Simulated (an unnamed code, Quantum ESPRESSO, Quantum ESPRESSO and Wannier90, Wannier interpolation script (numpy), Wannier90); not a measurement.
# free-standing square Fe monolayer, spacing 2.394 A: intrinsic Hall effects

How large a transverse current does the Berry curvature of free-standing square Fe monolayer, spacing 2.394 A drive, and how does it follow the filling?

Main program and level: Quantum ESPRESSO and Wannier90; PBE, plane waves, spinors with spin–orbit coupling; Wannier interpolation.

## (1) The structure

The cell holds 1 atom: 1 Fe. Cell: a = 2.394 Å, b = 2.394 Å, c = 14.000 Å, α = 90.0°, β = 90.0°, γ = 90.0°. model lattice. Vacuum lies along c.

 

## (2) Self-consistent run

Anomalous and spin Hall currents need spin–orbit coupling here, so the states are spinors from the start. The run fixes the density and the energy scale for the windows of the Wannier step. With the coupling on, the direction of the moments lowers the symmetry and decides which components may be finite.

Starting order: parallel moments, majority spin along (0.00, 0.00, 1.00).

The input, scf.in:

```
&control
  calculation = 'scf', prefix = 'w', outdir = './tmp', pseudo_dir = './pseudo'
/
&system
  ibrav = 0, nat = 1, ntyp = 1
  ecutwfc = 62
  occupations = 'smearing', smearing = 'gauss', degauss = 0.009996
  nbnd = 29
  noncolin = .true., lspinorb = .true.
  starting_magnetization(1) = 0.262, angle1(1) = 0.0000, angle2(1) = 0.0000
/
&electrons
  conv_thr = 1e-09, mixing_beta = 0.4, mixing_mode = 'plain', electron_maxstep = 100
/
CELL_PARAMETERS angstrom
 2.39400000 0.00000000 0.00000000
 0.00000000 2.39400000 0.00000000
 0.00000000 0.00000000 14.00000000
ATOMIC_SPECIES
 Fe 1.0 Fe.upf
ATOMIC_POSITIONS crystal
 Fe 0.00000000 0.00000000 0.50000000
K_POINTS automatic
 9 9 1 0 0 0
```

Run with:

```sh
$ OMP_NUM_THREADS=1 mpirun -n 2 pw.x -nk 2 -in scf.in > scf.out
```

What it wrote:

```text
[excerpt: banner, timings and solver notes left out]
Program PWSCF v.7.5 starts
     bravais-lattice index     =            0
     lattice parameter (alat)  =       4.5240  a.u.
     unit-cell volume          =     541.4682 (a.u.)^3
     number of atoms/cell      =            1
     number of atomic types    =            1
     number of electrons       =        16.00
     number of Kohn-Sham states=           29
     kinetic-energy cutoff     =      62.0000  Ry
     charge density cutoff     =     248.0000  Ry
     scf convergence threshold =      1.0E-09
     mixing beta               =       0.4000
     number of iterations used =            8  plain     mixing
     Exchange-correlation= PBE
                           (   1   4   3   4   0   0   0)
     Noncollinear calculation with spin-orbit
     celldm(1)=   4.524004  celldm(2)=   0.000000  celldm(3)=   0.000000
     celldm(4)=   0.000000  celldm(5)=   0.000000  celldm(6)=   0.000000
     crystal axes: (cart. coord. in units of alat)
               a(1) = (   1.000000   0.000000   0.000000 )
               a(2) = (   0.000000   1.000000   0.000000 )
               a(3) = (   0.000000   0.000000   5.847953 )
     reciprocal axes: (cart. coord. in units 2 pi/alat)
               b(1) = (  1.000000  0.000000  0.000000 )
               b(2) = (  0.000000  1.000000  0.000000 )
               b(3) = (  0.000000  0.000000  0.171000 )
     PseudoPot. # 1 for Fe read from file:
     ./pseudo/Fe.upf
     Pseudo is Norm-conserving + core correction, Zval = 16.0
     Generated using ONCVPSP code by D. R. Hamann
     atomic species   valence    mass     pseudopotential
     Fe               16.00     1.00000     Fe( 1.00)
     16 Sym. Ops., with inversion, found
   Cartesian axes
     site n.     atom                  positions (alat units)
         1        Fe     tau(   1) = (   0.0000000   0.0000000   2.9239766  )
     number of k points=    15  Gaussian smearing, width (Ry)=  0.0100
                       cart. coord. in units 2pi/alat
        k(    1) = (   0.0000000   0.0000000   0.0000000), wk =   0.0123457
        k(    2) = (   0.0000000   0.1111111   0.0000000), wk =   0.0493827
        k(    3) = (   0.0000000   0.2222222   0.0000000), wk =   0.0493827
        k(    4) = (   0.0000000   0.3333333   0.0000000), wk =   0.0493827
        k(    5) = (   0.0000000   0.4444444   0.0000000), wk =   0.0493827
        k(    6) = (   0.1111111   0.1111111   0.0000000), wk =   0.0493827
        k(    7) = (   0.1111111   0.2222222   0.0000000), wk =   0.0987654
        k(    8) = (   0.1111111   0.3333333   0.0000000), wk =   0.0987654
[... cut ...]
          k = 0.2222 0.4444 0.0000 (  4467 PWs)   bands (ev):
   -89.6251 -86.6501 -56.2980 -56.1654 -55.1215 -53.0357 -52.4024 -52.1579
    -4.2737  -4.1773  -3.5555  -2.9769  -2.5859  -2.0703  -1.7344  -0.9902
    -0.1472   0.4793   1.5220   2.5553   5.2022   6.2329   6.3453   6.9218
     9.2110   9.2227   9.5274   9.8201  10.6223
          k = 0.3333 0.3333 0.0000 (  4432 PWs)   bands (ev):
   -89.6188 -86.6432 -56.3015 -56.1613 -55.1451 -53.0345 -52.3979 -52.1892
    -4.6537  -3.8048  -3.4801  -3.2353  -2.5645  -2.1167  -1.3089  -0.7349
     0.1077   0.4676   0.7113   1.7556   5.8340   6.4740   8.5497   8.5608
     8.9342   9.6288   9.8931   9.9354   9.9473
          k = 0.3333 0.4444 0.0000 (  4451 PWs)   bands (ev):
   -89.6093 -86.6330 -56.3348 -56.1568 -55.1790 -53.0715 -52.3919 -52.2257
    -4.9583  -3.9740  -3.5057  -3.1134  -2.7133  -1.5873  -1.4098  -0.7897
     0.4870   0.8018   3.0829   3.8825   6.2068   7.0335   7.9357   8.5663
    10.7806  10.7825  10.9959  11.3008  12.1492
          k = 0.4444 0.4444 0.0000 (  4410 PWs)   bands (ev):
   -89.5979 -86.6206 -56.3598 -56.1487 -55.2108 -53.0980 -52.3820 -52.2615
    -5.3197  -3.8563  -3.7845  -3.0696  -2.9359  -1.2176  -1.1299  -0.7213
     0.8635   1.8057   4.9815   5.5135   6.6094   7.0720  10.0685  10.6505
    11.2148  12.0927  12.2517  12.4457  12.6638
     the Fermi energy is    -0.9989 ev
!    total energy              =    -250.40421496 Ry
     estimated scf accuracy    <          4.7E-11 Ry
     smearing contrib. (-TS)   =      -0.00136975 Ry
     internal energy E=F+TS    =    -250.40284522 Ry
     The total energy is F=E-TS. E is the sum of the following terms:
     one-electron contribution =    -678.48193590 Ry
     hartree contribution      =     337.67213933 Ry
     xc contribution           =     -35.42549331 Ry
     ewald contribution        =     125.83244466 Ry
     total magnetization       =    -0.00     0.00     2.83 Bohr mag/cell
     absolute magnetization    =     2.97 Bohr mag/cell
     convergence has been achieved in  15 iterations
     XML data file, charge density, pseudopotentials, collected wavefunctions
     Called by init_run:
     Called by electrons:
     Called by c_bands:
     Called by *egterg:
     Called by h_psi:
                                        0.00s GPU  (     475 calls)
     General routines
     Parallel routines
=------------------------------------------------------------------------------=
   JOB DONE.
=------------------------------------------------------------------------------=
=------------------------------------------------------------------------------=
   JOB DONE.
=------------------------------------------------------------------------------=
```

Run time: 38 s. Hardware: 2 MPI ranks of Arm Neoverse V2, shared host; 76 s of CPU time.

This step gave:

| Quantity | Value |
| --- | --- |
| Fermi energy | -0.9989 eV |
| magnetization | 0, 0, 2.83 μB |
| absolute magnetization | 2.97 μB |

Spin moment in the sphere by atom:

```csv
atom,x (μB),y (μB),z (μB),size
Fe1,0.00,0.00,2.78,2.78
```

The run ends ferromagnetic, in the typed pattern.

## (3) States along a path

A path that lies mostly off the mesh serves as the test of the interpolation.

The input, bands.in:

```
&control
  calculation = 'bands', prefix = 'w', outdir = './tmp', pseudo_dir = './pseudo', verbosity = 'low'
/
&system
  ibrav = 0, nat = 1, ntyp = 1
  ecutwfc = 62
  occupations = 'smearing', smearing = 'gauss', degauss = 0.009996
  nbnd = 29
  noncolin = .true., lspinorb = .true.
  starting_magnetization(1) = 0.262, angle1(1) = 0.0000, angle2(1) = 0.0000
/
&electrons
  conv_thr = 1e-09, mixing_beta = 0.4, mixing_mode = 'plain', electron_maxstep = 100, diago_full_acc = .true.
/
CELL_PARAMETERS angstrom
 2.39400000 0.00000000 0.00000000
 0.00000000 2.39400000 0.00000000
 0.00000000 0.00000000 14.00000000
ATOMIC_SPECIES
 Fe 1.0 Fe.upf
ATOMIC_POSITIONS crystal
 Fe 0.00000000 0.00000000 0.50000000
K_POINTS crystal_b
4
 0.00000000 0.00000000 0.00000000 10
 0.00000000 0.50000000 0.00000000 10
 0.50000000 0.50000000 0.00000000 10
 0.00000000 0.00000000 0.00000000 10
```

Run with:

```sh
$ OMP_NUM_THREADS=1 mpirun -n 2 pw.x -nk 2 -in bands.in > bands.out
```

What it wrote:

```text
[excerpt: banner, timings and solver notes left out]
[banner, memory and clock lines left out]
     bravais-lattice index     =            0
     lattice parameter (alat)  =       4.5240  a.u.
     unit-cell volume          =     541.4682 (a.u.)^3
     number of atoms/cell      =            1
     number of atomic types    =            1
     number of electrons       =        16.00
     number of Kohn-Sham states=           29
     kinetic-energy cutoff     =      62.0000  Ry
     charge density cutoff     =     248.0000  Ry
     Exchange-correlation= PBE
[...]
-1.1362  -0.7499  -0.6316   0.6420   0.8624   1.7077   2.9705   3.0367
     4.0196   4.0590   4.4549   4.6539   7.4140
          k = 0.0000 0.0000 0.0000 (  4471 PWs)   bands (ev):
   -89.6889 -86.7190 -56.2022 -56.0883 -54.9045 -52.7983 -52.4477 -51.9231
    -6.6997  -6.2058  -4.8510  -4.1344  -2.8162  -2.3969  -2.3249  -1.7397
    -1.2019  -0.9218  -0.6727   0.6596   0.7242   1.7816   2.8432   2.9116
     3.8687   3.9187   4.3306   4.5343   7.2724
     XML data file, pseudopotentials, collected wavefunctions
                                        0.00s GPU  (     881 calls)
                                        0.00s GPU  (     881 calls)
```

It took 41 s on 2 MPI ranks; 81 s of CPU time.

## (4) Non-self-consistent run

This interface needs every point of a uniform mesh, without symmetry, and many empty states for the outer window.

The input, nscf.in:

```
&control
  calculation = 'nscf', prefix = 'w', outdir = './tmp', pseudo_dir = './pseudo', verbosity = 'low'
/
&system
  ibrav = 0, nat = 1, ntyp = 1
  ecutwfc = 62
  occupations = 'smearing', smearing = 'gauss', degauss = 0.009996
  nbnd = 89
  noncolin = .true., lspinorb = .true.
  starting_magnetization(1) = 0.262, angle1(1) = 0.0000, angle2(1) = 0.0000
  nosym = .true., noinv = .true.
/
&electrons
  conv_thr = 1e-09, mixing_beta = 0.4, mixing_mode = 'plain', electron_maxstep = 100, diago_full_acc = .true.
/
CELL_PARAMETERS angstrom
 2.39400000 0.00000000 0.00000000
 0.00000000 2.39400000 0.00000000
 0.00000000 0.00000000 14.00000000
ATOMIC_SPECIES
 Fe 1.0 Fe.upf
ATOMIC_POSITIONS crystal
 Fe 0.00000000 0.00000000 0.50000000
K_POINTS crystal
36
 0.0000000000 0.0000000000 0.0000000000 0.02777778
 0.0000000000 0.1666666667 0.0000000000 0.02777778
 0.0000000000 0.3333333333 0.0000000000 0.02777778
 ... (the rest of the uniform mesh)
```

Run with:

```sh
$ OMP_NUM_THREADS=1 mpirun -n 2 pw.x -nk 2 -in nscf.in > nscf.out
```

What it wrote:

```text
[excerpt: banner, timings and solver notes left out]
[banner, memory and clock lines left out]
     bravais-lattice index     =            0
     lattice parameter (alat)  =       4.5240  a.u.
     unit-cell volume          =     541.4682 (a.u.)^3
     number of atoms/cell      =            1
     number of atomic types    =            1
     number of electrons       =        16.00
     number of Kohn-Sham states=           89
     kinetic-energy cutoff     =      62.0000  Ry
     charge density cutoff     =     248.0000  Ry
[...]
23.0137  23.0781  23.1995  23.3083  26.2215  26.2639  26.3901  26.4010
    26.4239  26.4744  26.4800  26.5925  28.9833  29.0310  29.3440  29.4810
    29.9510  30.4223  30.4541  30.9810  31.2069  31.2124  31.2915  31.3743
    31.6874  31.7294  32.0167  32.3252  34.3045  34.5940  34.8034  34.8153
    35.1687
     the Fermi energy is    -1.1721 ev
     (compare with:    -0.9989 eV, computed in scf)
     XML data file, pseudopotentials, collected wavefunctions
                                        0.00s GPU  (     724 calls)
                                        0.00s GPU  (     724 calls)
```

It took 3 min on 2 MPI ranks.

## (5) Overlaps, projections and spin matrices

Overlaps between neighbouring points give spreads and the position operator; the spin matrices serve the spin current.

The input, pw2wan.in:

```
&inputpp
  outdir = './tmp', prefix = 'w', seedname = 'w'
  write_mmn = .true., write_amn = .true., write_spn = .true., spn_formatted = .true.
/
```

Run with:

```sh
$ OMP_NUM_THREADS=1 mpirun -n 2 pw2wannier90.x -in pw2wan.in > pw2wannier90.out
```

What it wrote:

```text
[excerpt: banner, timings and solver notes left out]
[banner, memory and clock lines left out]
     Reading nscf_save data
     ./tmp/w.save/
     IMPORTANT: XC functional enforced from input :
     Exchange-correlation= PBE
                           (   1   4   3   4   0   0   0)
     Any further DFT definition will be discarded
     Please, verify this is what you really want
     Reading collected, re-writing distributed wavefunctions
      Spin CASE ( non-collinear )
  Wannier mode is: standalone
  -----------------
  *** Reading nnkp
  -----------------
[...]
0.000000    0.000000    2.923977  1  1  1    1.000000
[... cut ...]
  *** Compute  A projections
  Number of local k points =       36
  AMN calculated
  ---------------
  *** Compute  M
  ---------------
  Number of local k points =       36
  MMN calculated
  ------------------
  *** Compute  Spin
  ------------------
  Number of local k points =       36
  SPIN calculated
  *** Orbital terms are not computed
  *** SHC terms are not computed
  ----------------
  *** Write bands
  ----------------
  *** Plot info is not printed
  *** Parity info is not printed
  ------------
  *** Stop pp
  ------------
     Internal routines:
     Internal routines:
```

It took 29 s on 2 MPI ranks; 59 s of CPU time.

## (6) Wannier90

The subspace is chosen for smoothness across the zone with the frozen states kept; with no localisation steps the functions are the projections of the trial orbitals on that subspace.

The input, w.win:

```
num_wann = 18
num_bands = 81
exclude_bands = 1-8
dis_win_max = 27.49
dis_froz_max = 2.0
dis_num_iter = 100
dis_conv_tol = 1e-7
dis_mix_ratio = 0.8
num_iter = 0
conv_tol = 1e-6
conv_window = 4
num_print_cycles = 50
guiding_centres = true
spinors = true
spn_formatted = true
write_u_matrices = true
begin projections
f=0.000000,0.000000,0.500000:s;p;d
end projections
begin unit_cell_cart
ang
 2.39400000 0.00000000 0.00000000
 0.00000000 2.39400000 0.00000000
 0.00000000 0.00000000 14.00000000
end unit_cell_cart
begin atoms_frac
Fe 0.00000000 0.00000000 0.50000000
end atoms_frac
mp_grid = 6 6 1
begin kpoints
 0.0000000000 0.0000000000 0.0000000000
 0.0000000000 0.1666666667 0.0000000000
 0.0000000000 0.3333333333 0.0000000000
 ... (the rest of the uniform mesh)
end kpoints
```

Run with:

```sh
$ OMP_NUM_THREADS=1 mpirun -n 2 wannier90.x w > wannier90.out
```

What it wrote:

```text
[excerpt: banners, tables of k-points and intermediate centres left out]
                                    SYSTEM
                                    ------
                              Lattice Vectors (Ang)
                    a_1     2.394000   0.000000   0.000000
                    a_2     0.000000   2.394000   0.000000
                    a_3     0.000000   0.000000  14.000000
                   Unit Cell Volume:      80.23730  (Ang^3)
                        Reciprocal-Space Vectors (Ang^-1)
                    b_1     2.624555   0.000000   0.000000
                    b_2     0.000000   2.624555   0.000000
                    b_3     0.000000   0.000000   0.448799
 *----------------------------------------------------------------------------*
 |   Site       Fractional Coordinate          Cartesian Coordinate (Ang)     |
 +----------------------------------------------------------------------------+
 | fe   1   0.00000   0.00000   0.50000   |    0.00000   0.00000   7.00000    |
 *----------------------------------------------------------------------------*
                                ------------
                                K-POINT GRID
                                ------------
[... cut ...]
 Final State
  WF centre and spread    1  (  0.000000, -0.000000,  7.000000 )     1.97770622
  WF centre and spread    2  (  0.000025,  0.000004,  7.000000 )     2.16704754
  WF centre and spread    3  (  0.000000,  0.000000,  7.000000 )     2.66223030
  WF centre and spread    4  ( -0.000016, -0.000001,  7.000000 )     2.66905162
  WF centre and spread    5  ( -0.000000,  0.000000,  7.000000 )     2.44963897
  WF centre and spread    6  (  0.000235,  0.000012,  7.000000 )     3.08851482
  WF centre and spread    7  (  0.000000, -0.000000,  7.000000 )     2.44963897
  WF centre and spread    8  ( -0.000010,  0.000029,  7.000000 )     3.08851473
  WF centre and spread    9  (  0.000000,  0.000000,  7.000000 )     0.58878771
  WF centre and spread   10  ( -0.000001, -0.000000,  7.000000 )     0.72409206
  WF centre and spread   11  ( -0.000000,  0.000000,  7.000000 )     0.54404777
  WF centre and spread   12  ( -0.000001,  0.000000,  7.000000 )     0.66139546
  WF centre and spread   13  ( -0.000000, -0.000000,  7.000000 )     0.54404777
  WF centre and spread   14  (  0.000000, -0.000000,  7.000000 )     0.66139546
  WF centre and spread   15  (  0.000000, -0.000000,  7.000000 )     0.53829182
  WF centre and spread   16  (  0.000000, -0.000000,  7.000000 )     0.56711609
  WF centre and spread   17  ( -0.000000, -0.000000,  7.000000 )     0.54741871
  WF centre and spread   18  ( -0.000000,  0.000000,  7.000000 )     0.63283350
  Sum of centres and spreads (  0.000234,  0.000045,126.000000 )    26.56176951
         Spreads (Ang^2)       Omega I      =    16.297357002
        ================       Omega D      =     0.690213771
                               Omega OD     =     9.574198736
    Final Spread (Ang^2)       Omega Total  =    26.561769508
 Writing checkpoint file w.chk... done
 *---------------------------------------------------------------------------*
 |                               PLOTTING                                    |
 *---------------------------------------------------------------------------*
 *===========================================================================*
 *===========================================================================*
 All done: wannier90 exiting
```

Wannier90's subspace iteration was stopped at its cap, which is common practice; the check of the interpolation is the first test of the model.

Numbers from this step:

| Property | Result |
| --- | --- |
| gauge-invariant spread | 16.30 Å² |
| diagonal spread | 0.6902 Å² |
| off-diagonal spread | 9.574 Å² |
| total spread | 26.56 Å² |

[end of part 1 of 3]

[Logs and program files are shortened in this print: banners, set-up blocks, solver, clock and traceback lines can be left out without a mark of their own.]

[Logs are printed without paths, hosts, clocks, repeated set-up lines and the standing remarks that a program may print on its own settings, such as how far it seeks lower states.]

[Hosts, paths, dates, database ids (printed as entryN), source tags and the programs' standing remarks are cut or masked in the printed files.]

[Where a cell is said to come from a database of computed structures, the database is the Materials Project.]

[Lattice constants of own cells that a recipe calls measured were typed without a cited source.]
